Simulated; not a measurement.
# Na chain started as a zigzag: one chain at several levels of theory

Wanted: the relaxed geometry and the open channels of the Na chain started as a zigzag, by several methods.

Main program and level: unnamed code; DFT PBE, plane waves, PAW; relaxation of a chain's period, in the first sound run; inputs show where later runs differ.

## 1. The structure

The cell holds 2 atoms: 2 Na. Its edges and angles: a = 9.000 Å, b = 7.500 Å, c = 5.570 Å, α = 90.0°, β = 90.0°, γ = 90.0°. Vacuum lies along a and b. The structure's axis is c.

## 2. The relaxed wire, level PBE, cutoff 420 eV

Band widths follow the bond lengths, so the chain is relaxed first. The atoms and the third cell vector are free; the box across stays fixed as vacuum. Moments are seeded so that a magnetic state can form if it lies lower. A Fermi-Dirac smearing is set since the result may be a metal. The pressure printed is a third of the stress's trace over the whole box, vacuum included; only the stress along the axis is relaxed.

Input file input.yaml:

```yaml
crystal:
  lattice:
    - [9.0, 0.0, 0.0]
    - [0.0, 7.5, 0.0]
    - [0.0, 0.0, 5.5696334158]
  atoms:
    - { symbol: Na, position: [0.417738149, 0.5, 0.0], spin: 0.5 }
    - { symbol: Na, position: [0.582261851, 0.5, 0.5], spin: 0.5 }
magnetization:
  spin_polarized: true
kpoints:
  mp_grid: { grid: [1, 1, 15] }
scf:
  occupations: { method: fermi_dirac, width: 0.05 }
hamiltonian:
  xc: pbe
relax:
  cell: { fix: [a, b, alpha, beta, gamma] }
  max_steps: 60
```

On the command line:

```bash
> dft run input.yaml --threads 4 --pin off --max-ram 8192MiB --backend cpu --events-out ev --progress --plain --runs-dir out
```

Numbers of over 12 decimals in the logs are rounded to 6 here.

What it wrote:

```text
Engine: dft, aarch64-unknown-linux-gnu
Pseudopotentials: kind: paw
Pseudopotential: Na, paw, valence charge 9, recommended cutoff 420 eV (normal), Na.paw
Functional definition: PBE
  parameter kappa = 0.804
  parameter beta = 0.066725
  exchange = pbe_x(kappa = kappa, mu = beta*pi^2/3)
  correlation = pbe_c(beta = beta)
Crystal: 2 atoms, lattice volume = 375.950 Å³
Basis set: ecut = 420 eV, 7369 PW (Γ), exchange–correlation on 128×108×80 points (8 copies of the dense FFT grid, shifted against one another)
Bands: 14, of which v1, the nominal top of the filled ones, is band 9 counted from 1 (8 counted from 0)
Symmetry: 8 space group operations
Space group: Pmma (ITA 51), of the structure as read, at distance tolerance 7.2e-5 Å
Magnetic group: BNS 51.289 (UNI 387), of the structure as read, at distance tolerance 7.2e-5 Å
k-points: 8 of 15
Non-local potential: Na, projectors of the file, l = 0: 3, l = 1: 2, l = 2: 1
PAW form: soft (Blöchl's): semilocal exchange-correlation on the pseudo side does not see the compensation charge
PAW one-centre angular grid: Na, 110 points (default); XC on 64 Gauss nodes
Initial density: superposition of atomic densities (neutral atoms: chi_scale 0, normalization atom)
Starting moments: Σ|m| = 1 μB on 2 of 2 sites
Initial wavefunctions: pseudopotential atomic-orbital guess
Functional: x = pbe(κ = 0.804, μ = 0.219515), c = pbe(β = 0.066725)
iter 1 solved again at ethr=6.63e-4 eV; its pass at ethr=3.10e-3 eV (dr2=1.19e-1 eV) is discarded
SCF iter   1: F=—  HF=-2971.674989 eV  |F-HF|=—  |Δ(HF+E_count)|=         —  Δρ=1.61e-2 (↑1.61e-2 ↓1.53e-2)  dr2=1.22e-1  dr2_m=8.46e-1  M=0.023 μB ∫|m|=0.060 μB  β_m=0.30  ethr=6.63e-4  ⟨swp⟩=1.0  Hψ=1628  notcnv=0
preconditioner: auto → Resta (q_TF=auto, 1.644 Å⁻¹)  ε∞=1.8  [insulator: Δε(μ)=0.220 eV  Ē_g=3.078 eV  σ=0.050 eV  W_gap=0.80  n_scr=32 (ndim 8)  ℏωp=2.7 eV  f_vac=0.552  D(μ)=0.56/eV (n_scr^D=0)  ε∞_Penn≈1.8  vacuum switching on, ρ_ref=6.9e-4 e/Å³]
spin=Collinear: Resta preconditioning applied to the charge; magnetization (m = ρ↑ − ρ↓) channel mixes plain (no charge-response kernel on spin).
SCF iter   2: F=—  HF=-2971.761908 eV  |F-HF|=—  |Δ(HF+E_count)|=   8.69e-2  Δρ=1.14e-2 (↑1.14e-2 ↓1.10e-2)  dr2=6.43e-2  dr2_m=4.28e-1  M=0.015 μB ∫|m|=0.044 μB  β_m=0.30  ethr=6.63e-4  ⟨swp⟩=1.9  Hψ=256  notcnv=0
SCF iter   3: F=—  HF=-2971.806659 eV  |F-HF|=—  |Δ(HF+E_count)|=   4.48e-2  Δρ=8.09e-3 (↑7.80e-3 ↓8.09e-3)  dr2=8.77e-4  dr2_m=2.18e-1  M=0.010 μB ∫|m|=0.032 μB  β_m=0.30  ethr=3.57e-4  ⟨swp⟩=3.8  Hψ=412  notcnv=0
SCF iter   4: F=—  HF=-2971.831210 eV  |F-HF|=—  |Δ(HF+E_count)|=   2.46e-2  Δρ=5.72e-3 (↑5.60e-3 ↓5.72e-3)  dr2=4.41e-4  dr2_m=1.10e-1  M=0.007 μB ∫|m|=0.023 μB  β_m=0.30  ethr=4.87e-6  ⟨swp⟩=2.5  Hψ=431  notcnv=0
SCF iter   5: F=—  HF=-2971.844016 eV  |F-HF|=—  |Δ(HF+E_count)|=   1.28e-2  Δρ=4.05e-3 (↑4.05e-3 ↓4.01e-3)  dr2=9.90e-5  dr2_m=5.60e-2  M=0.005 μB ∫|m|=0.017 μB  β_m=0.30  ethr=2.45e-6  ⟨swp⟩=2.7  Hψ=442  notcnv=0
SCF iter   6: F=—  HF=-2971.850536 eV  |F-HF|=—  |Δ(HF+E_count)|=   6.52e-3  Δρ=2.88e-3 (↑2.87e-3 ↓2.88e-3)  dr2=4.04e-5  dr2_m=2.85e-2  M=0.004 μB ∫|m|=0.013 μB  β_m=0.30  ethr=5.50e-7  ⟨swp⟩=2.0  Hψ=418  notcnv=0
Mixer restart at iter 6: flushing history
spin-set hold released at iteration 6 (site moments contracting): the magnetisation degrees of freedom join the quasi-Newton model from the next iteration; the mixer history was flushed
SCF iter   7: F=—  HF=-2971.853882 eV  |F-HF|=—  |Δ(HF+E_count)|=   3.35e-3  Δρ=2.06e-3 (↑2.05e-3 ↓2.06e-3)  dr2=2.45e-5  dr2_m=1.45e-2  M=0.003 μB ∫|m|=0.009 μB  β_m=0.65  ethr=2.24e-7  ⟨swp⟩=2.0  Hψ=368  notcnv=0
SCF iter   8: F=—  HF=-2971.857536 eV  |F-HF|=—  |Δ(HF+E_count)|=   3.65e-3  Δρ=2.31e-5 (↑2.30e-5 ↓2.31e-5)  dr2=1.15e-6  dr2_m=1.78e-6  M=0.000 μB ∫|m|=0.001 μB  β_m=0.82  ethr=1.36e-7  ⟨swp⟩=2.1  Hψ=423  notcnv=0
SCF iter   9: F=—  HF=-2971.857598 eV  |F-HF|=—  |Δ(HF+E_count)|=   6.20e-5  Δρ=5.69e-6 (↑5.69e-6 ↓5.52e-6)  dr2=2.78e-7  dr2_m=9.78e-8  M=0.000 μB ∫|m|=0.000 μB  β_m=0.91  ethr=6.42e-9  ⟨swp⟩=2.4  Hψ=375  notcnv=0
SCF iter  10: F=—  HF=-2971.857618 eV  |F-HF|=—  |Δ(HF+E_count)|=   1.94e-5  Δρ=6.72e-7 (↑6.72e-7 ↓4.63e-7)  dr2=1.82e-8  dr2_m=3.19e-10  M=0.000 μB ∫|m|=0.000 μB  β_m=0.96  ethr=5.56e-10  ⟨swp⟩=4.8  Hψ=608  notcnv=0
SCF iter  11: F=-2971.857619 eV  HF=-2971.857619 eV  |F-HF|=1.29e-8  |Δ(HF+E_count)|=   1.55e-6  Δρ=2.40e-7 (↑2.16e-7 ↓2.40e-7)  dr2=4.49e-10  dr2_m=1.14e-12  M=-0.000 μB ∫|m|=0.000 μB  ethr=1.01e-10  ⟨swp⟩=4.0  Hψ=530  notcnv=0
WARN: the starting moments were not kept: the SCF closed with an absolute magnetisation of 1.8e-6 μB, where they sum to 1 μB in size (2 sites). That is at most 0.1 of that sum. Measured as dr2_m measures the in/out step, that magnetisation stands 1.1e-13 eV from none, at or under the dr2_threshold of 1.0e-7 eV: it is no larger than a step whose dr2_m would equal this threshold. The system may hold no moment; this SCF [...]
SCF 1 converged in 11 iterations: F = -2971.857619 eV  dr2 = 4.49e-10
  greatest PAW one-centre occupation: 0.999 electrons in one spin orbital (limit 2), on the Na atom at site 1 (counted from 0), in its partial waves of l = 0
relax step   1: F+E_penalty+E_count = -2971.85761919 eV  Δ(F+E_penalty+E_count) = +0.000e0 eV  max|allowed force component| = 2.030e-1 eV/Å  Δτ_max = 0.0000 Å  P = -0.069 GPa  Ω = 375.950 Å³  fix = [a, b, alpha, beta, gamma]  reactions: a -0.026, b -0.353 GPa  (11 SCF iters, dr2 threshold 1.00e-7 eV, accepted)
Crystal: 2 atoms, lattice volume = 374.390 Å³
Basis set: ecut = 420 eV, 7349 PW (Γ), exchange–correlation on 128×108×80 points (8 copies of the dense FFT grid, shifted against one another)
Initial density: handed on by an earlier stage of this run
Starting moments: Σ|m| = 1 μB on 2 of 2 sites; this step starts from the density that it was given
Initial wavefunctions: those handed on with the density
iter 1 solved again at ethr=1.21e-6 eV; its pass at ethr=3.10e-3 eV (dr2=2.17e-4 eV) is discarded
SCF iter   1: F=—  HF=-2971.863535 eV  |F-HF|=—  |Δ(HF+E_count)|=         —  Δρ=2.17e-3 (↑2.17e-3 ↓2.12e-3)  dr2=2.83e-4  dr2_m=1.57e-2  M=-0.000 μB ∫|m|=0.010 μB  β_m=0.30  ethr=1.21e-6  ⟨swp⟩=2.7  Hψ=1713  notcnv=0
preconditioner: auto → Resta (q_TF=auto, 1.645 Å⁻¹)  ε∞=1.8  [insulator: Δε(μ)=0.324 eV  Ē_g=2.991 eV  σ=0.050 eV  W_gap=0.92  n_scr=32 (ndim 8)  ℏωp=2.7 eV  f_vac=0.578  D(μ)=0.39/eV (n_scr^D=0)  ε∞_Penn≈1.8  vacuum switching on, ρ_ref=6.5e-4 e/Å³]
[...]
SCF 3 converged in 8 iterations: F = -2971.923314 eV  dr2 = 2.64e-10
relax step   3: F+E_penalty+E_count = -2971.92331355 eV  Δ(F+E_penalty+E_count) = -4.651e-2 eV  max|allowed force component| = 5.268e-2 eV/Å  Δτ_max = 0.1934 Å  P = -0.231 GPa  Ω = 367.986 Å³  energy of the carried Pulay correction = +2.301e-5 eV  fix = [a, b, alpha, beta, gamma]  reactions: a -0.172, b -0.369 GPa  (8 SCF iters, dr2 threshold 2.00e-7 eV, accepted)
[...]
relax step   4: F+E_penalty+E_count = -2971.95253314 eV  Δ(F+E_penalty+E_count) = -2.922e-2 eV  max|allowed force component| = 5.109e-3 eV/Å  Δτ_max = 0.1455 Å  P = -0.298 GPa  Ω = 349.189 Å³  energy of the carried Pulay correction = +7.932e-5 eV  fix = [a, b, alpha, beta, gamma]  reactions: a -0.292, b -0.389 GPa  (7 SCF iters, dr2 threshold 1.73e-7 eV, accepted)
[...]
relax step   5: F+E_penalty+E_count = -2971.97291245 eV  Δ(F+E_penalty+E_count) = -2.038e-2 eV  max|allowed force component| = 2.698e-2 eV/Å  Δτ_max = 0.0848 Å  P = -0.324 GPa  Ω = 330.997 Å³  energy of the carried Pulay correction = +1.367e-4 eV  fix = [a, b, alpha, beta, gamma]  reactions: a -0.379, b -0.407 GPa  (8 SCF iters, dr2 threshold 1.13e-7 eV, accepted)
[...]
relax step   6: F+E_penalty+E_count = -2971.98657999 eV  Δ(F+E_penalty+E_count) = -1.367e-2 eV  max|allowed force component| = 2.195e-2 eV/Å  Δτ_max = 0.0475 Å  P = -0.311 GPa  Ω = 312.687 Å³  energy of the carried Pulay correction = +1.975e-4 eV  fix = [a, b, alpha, beta, gamma]  reactions: a -0.426, b -0.423 GPa  (7 SCF iters, dr2 threshold 8.57e-8 eV, accepted)
[...]
relax step   7: F+E_penalty+E_count = -2971.98903339 eV  Δ(F+E_penalty+E_count) = -2.453e-3 eV  max|allowed force component| = 1.515e-3 eV/Å  Δτ_max = 0.0038 Å  P = -0.282 GPa  Ω = 304.324 Å³  energy of the carried Pulay correction = +2.264e-4 eV  fix = [a, b, alpha, beta, gamma]  reactions: a -0.409, b -0.429 GPa  (7 SCF iters, dr2 threshold 3.01e-8 eV, accepted)
Basis set: ecut = 420 eV, 5957 PW (Γ), exchange–correlation on 128×108×64 points (8 copies of the dense FFT grid, shifted against one another)
Initial wavefunctions: pseudopotential atomic-orbital guess (no wavefunctions were taken with the density)
iter 1 solved again at ethr=9.96e-8 eV; its pass at ethr=3.10e-3 eV (dr2=1.79e-5 eV) is discarded
SCF iter   1: F=—  HF=-2971.988391 eV  |F-HF|=—  |Δ(HF+E_count)|=         —  Δρ=3.49e-5 (↑3.49e-5 ↓3.49e-5)  dr2=1.79e-6  dr2_m=8.84e-12  M=-0.000 μB ∫|m|=0.000 μB  β_m=0.30  ethr=9.96e-8  ⟨swp⟩=3.2  Hψ=1896  notcnv=0
preconditioner: auto → Resta (q_TF=auto, 1.703 Å⁻¹)  ε∞=2.0  [insulator: Δε(μ)=0.446 eV  Ē_g=2.985 eV  σ=0.050 eV  W_gap=0.98  n_scr=26 (ndim 8)  ℏωp=3.0 eV  f_vac=0.527  D(μ)=0.15/eV (n_scr^D=0)  ε∞_Penn≈2.0]
spin=Collinear: Resta preconditioning applied to the charge; magnetization (m = ρ↑ − ρ↓) channel mixes plain (no charge-response kernel on spin).
SCF iter   2: F=—  HF=-2971.988392 eV  |F-HF|=—  |Δ(HF+E_count)|=   1.51e-6  Δρ=2.38e-5 (↑2.38e-5 ↓2.38e-5)  dr2=7.93e-7  dr2_m=4.67e-12  M=-0.000 μB ∫|m|=0.000 μB  β_m=0.55  ethr=9.94e-9  ⟨swp⟩=1.8  Hψ=300  notcnv=0
SCF iter   3: F=—  HF=-2971.988394 eV  |F-HF|=—  |Δ(HF+E_count)|=   2.08e-6  Δρ=3.80e-6 (↑3.80e-6 ↓3.79e-6)  dr2=2.43e-8  dr2_m=1.64e-13  M=-0.000 μB ∫|m|=0.000 μB  β_m=0.65  ethr=4.40e-9  ⟨swp⟩=3.0  Hψ=390  notcnv=0
SCF iter   4: F=—  HF=-2971.988394 eV  |F-HF|=—  |Δ(HF+E_count)|=   6.52e-8  Δρ=1.42e-7 (↑1.42e-7 ↓1.42e-7)  dr2=5.87e-10  dr2_m=3.59e-15  M=-0.000 μB ∫|m|=0.000 μB  β_m=0.83  ethr=1.35e-10  ⟨swp⟩=3.0  Hψ=336  notcnv=0
SCF iter   5: F=—  HF=-2971.988394 eV  |F-HF|=—  |Δ(HF+E_count)|=   1.92e-8  Δρ=2.22e-8 (↑2.18e-8 ↓2.22e-8)  dr2=3.16e-11  dr2_m=1.09e-15  M=0.000 μB ∫|m|=0.000 μB  β_m=0.91  ethr=3.26e-12  ⟨swp⟩=2.0  Hψ=240  notcnv=0
SCF iter   6: F=-2971.988394 eV  HF=-2971.988394 eV  |F-HF|=1.14e-11  |Δ(HF+E_count)|=  6.18e-11  Δρ=6.11e-9 (↑6.09e-9 ↓6.11e-9)  dr2=3.10e-12  dr2_m=2.38e-17  M=-0.000 μB ∫|m|=0.000 μB  ethr=1.00e-12  ⟨swp⟩=5.1  Hψ=748  notcnv=0
the starting moments were not kept: the SCF closed with an absolute magnetisation of 3.4e-8 μB, where they sum to 1 μB in size (2 sites). That is at most 0.1 of that sum. Measured as dr2_m measures the in/out step, that magnetisation stands 7.2e-17 eV from none, at or under the dr2_threshold of 2.0e-11 eV: it is no larger than a step whose dr2_m would equal this threshold.
SCF 8 converged in 6 iterations: F = -2971.988394 eV  dr2 = 3.10e-12
relax step   8: F+E_penalty+E_count = -2971.98839427 eV  Δ(F+E_penalty+E_count) = +6.391e-4 eV  max|allowed force component| = 1.652e-3 eV/Å  Δτ_max = 0.0000 Å  P = -0.282 GPa  Ω = 304.324 Å³  fix = [a, b, alpha, beta, gamma]  reactions: a -0.408, b -0.428 GPa  stress off target by 8.80e-3 GPa on what of the cell is left free  SCF on the basis re-selected at this cell (its energy is not comparable with the rows above)  (6 SCF iters)
basis re-selected at this cell: Δ(F+E_penalty+E_count) = +6.391e-4 eV, ΔP = +0.001 GPa vs the last step (what re-selecting the basis moved, of the pressure what is left beyond the Pulay correction that the steps carried, after the strain that the cell walked since its last selection, with what the two solves' SCF thresholds leave and, on support functions, any second-order correction that the steps lacked; it is no measure of the basis error at this ecutwfc). The dense FFT grid was sized anew with the basis: this SCF ran on 64×54×32 points, the steps before it on 64×54×40, so part of this shift can come from that change (see relax.cell in the input reference). [rest of the remark cut]
SCF converged after 6 iterations
Magnetization: -0.0000 μB (9.0000 up, 9.0000 down)
Absolute magnetization: 0.0000 μB (∫|ρ↑−ρ↓|, with the PAW one-centre terms)
Spin contamination: 0.0000 ħ² per cell (⟨S²⟩ above its minimum at these occupations)
Per-site moments (μB) at R_I (Å): [(-1.273153547909497e-9, 1.400448), (-1.273153696199278e-9, 1.400448)]
Free energy (F): -2971.988394 eV
Harris-Foulkes:  -2971.988394 eV  (|F-HF|=1.14e-11)
Internal energy: -2971.986237 eV  (E = F + TS)
E sigma→0 (E₀):  -2971.987316 eV
Entropy (-TS):   -0.002157 eV (-1.079 meV/atom)
Fermi energy:    -1.125159 eV
--- Per-component energies (eV) ---
  E_band       = -549.519944
  E_kinetic    = 238.948623
  E_local      = -3951.098609  (includes V_loc(G=0)·N_el)
  E_nonlocal   = 230.017111
  E_hartree    = 1554.644058
  E_xc         = -75.197472
  E_vxc        = -96.557677  (∫ρ·V_xc dr)
  E_paw        = -526.411666  (= ΣΔE_a)
  E_vpaw       = -80.117389  (= ΣTr[D̂ρ^β])
  E_aug_tail   = -0.000062  (compensation charges beyond the density's cutoff)
  E_ewald      = -442.888220
  E_smearing   = -0.002157  (= −TS)
  E_closure    = -0.000000  (closes the sum)
  Σ components = -2971.988394   (vs F -2971.988394, Δ=0.00e0)
--- Forces (eV/Å), atoms counted from 1 ---
  atom   1  Na     0.00165225     0.00000000    -0.00000000
  atom   2  Na    -0.00165225     0.00000000     0.00000000
  max |Σ_I F_I| component: 0.00e0 eV/Å
--- Stress (GPa, compression-positive) ---
       -0.408183      -0.000000       0.000000
       -0.000000      -0.427777       0.000000
        0.000000       0.000000      -0.008797
  P = ⅓ Tr σ = -0.2816 GPa (-2.816 kbar)
--- Relaxed structure (7 steps of the walk, 7 accepted, 1 SCFs on fresh bases) ---
  F+E_penalty+E_count = -2971.98839427 eV   max|allowed force component| = 1.652e-3 eV/Å   (the final SCF, on the basis selected at the relaxed cell)
  cell:  # Å, volume = 304.3244 Å³
    - [9.0, 0.0, 0.0]
    - [0.0, 7.5, 0.0]
    - [0.0, 0.0, 4.508509]
  atoms:
    - { symbol: Na, position: [0.358966, 0.5, 0.0] }
    - { symbol: Na, position: [0.641034, 0.5, 0.500000] }
```

The job ended after 11 s (4 threads of Arm Neoverse V2, shared host; peak memory 0.54 GiB; 40 s of CPU time).

Step by step:

| step | energy less that of the first step (eV) | largest force component (eV/Å) | pressure (GPa) | volume (Å³) |
| --- | --- | --- | --- | --- |
| 1 | 0.0000 | 0.2030 | -0.07 | 375.95 |
| 2 | -0.0192 | 0.1751 | -0.10 | 374.39 |
| 3 | -0.0657 | 0.0527 | -0.23 | 367.99 |
| 4 | -0.0949 | 0.0051 | -0.30 | 349.19 |
| 5 | -0.1153 | 0.0270 | -0.32 | 331.00 |
| 6 | -0.1290 | 0.0220 | -0.31 | 312.69 |
| 7 | -0.1314 | 0.0015 | -0.28 | 304.32 |
| 8* | -0.1308 | 0.0017 | -0.28 | 304.32 |

Relaxation steps marked * repeat the geometry before them on a plane-wave basis chosen anew for their cell, so energy and pressure can jump there.

The run keeps the 8 symmetry operations that it works with, so distortions that break them were not tested.

| cell as run | before | after | change |
| --- | --- | --- | --- |
| c (Å) | 5.570 | 4.509 | -19.1 % |

The atoms that moved most (Å, along periodic axes as changes of fractional coordinates times the final cell, across vacuum about the mean position):

| atom | dx | dy | dz | length |
| --- | --- | --- | --- | --- |
| Na1 | -0.529 | 0.000 | 0.000 | 0.529 |
| Na2 | 0.529 | 0.000 | 0.000 | 0.529 |

Final coordinates:

```cif
data_structure
_symmetry_space_group_name_H-M 'P 1'
_symmetry_Int_Tables_number 1
_cell_length_a 9.0000
_cell_length_b 7.5000
_cell_length_c 4.5085
_cell_angle_alpha 90.000
_cell_angle_beta 90.000
_cell_angle_gamma 90.000
_cell_volume 304.32
loop_
_atom_site_label
_atom_site_type_symbol
_atom_site_fract_x
_atom_site_fract_y
_atom_site_fract_z
_atom_site_occupancy
Na1 Na 0.35897 0.50000 0.00000 1
Na2 Na 0.64103 0.50000 0.50000 1
```

Numbers from this step:

```yaml
energy_at_zero_smearing: -2971.9873 eV
cell_length_along_the_wire: 4.509 Å
```

The cell's length comes to 4.509 Å with no moment. That is -19 % against the start, more than a small adjustment.

The cell shrank by 19.1 % in its periodic edges. First to last step the energy falls by 0.131 eV, across changes of basis; the largest move, 0.53 Å, is that of Na1 and 1 other atom alike.

(Part 1 of 4 ends here.)

[Logs are printed without paths, hosts, clocks, repeated set-up lines and the standing remarks that a program may print on its own settings, such as how far it seeks lower states.]

[Hosts, paths, dates, database ids (printed as entryN), source tags and the programs' standing remarks are cut or masked in the printed files.]
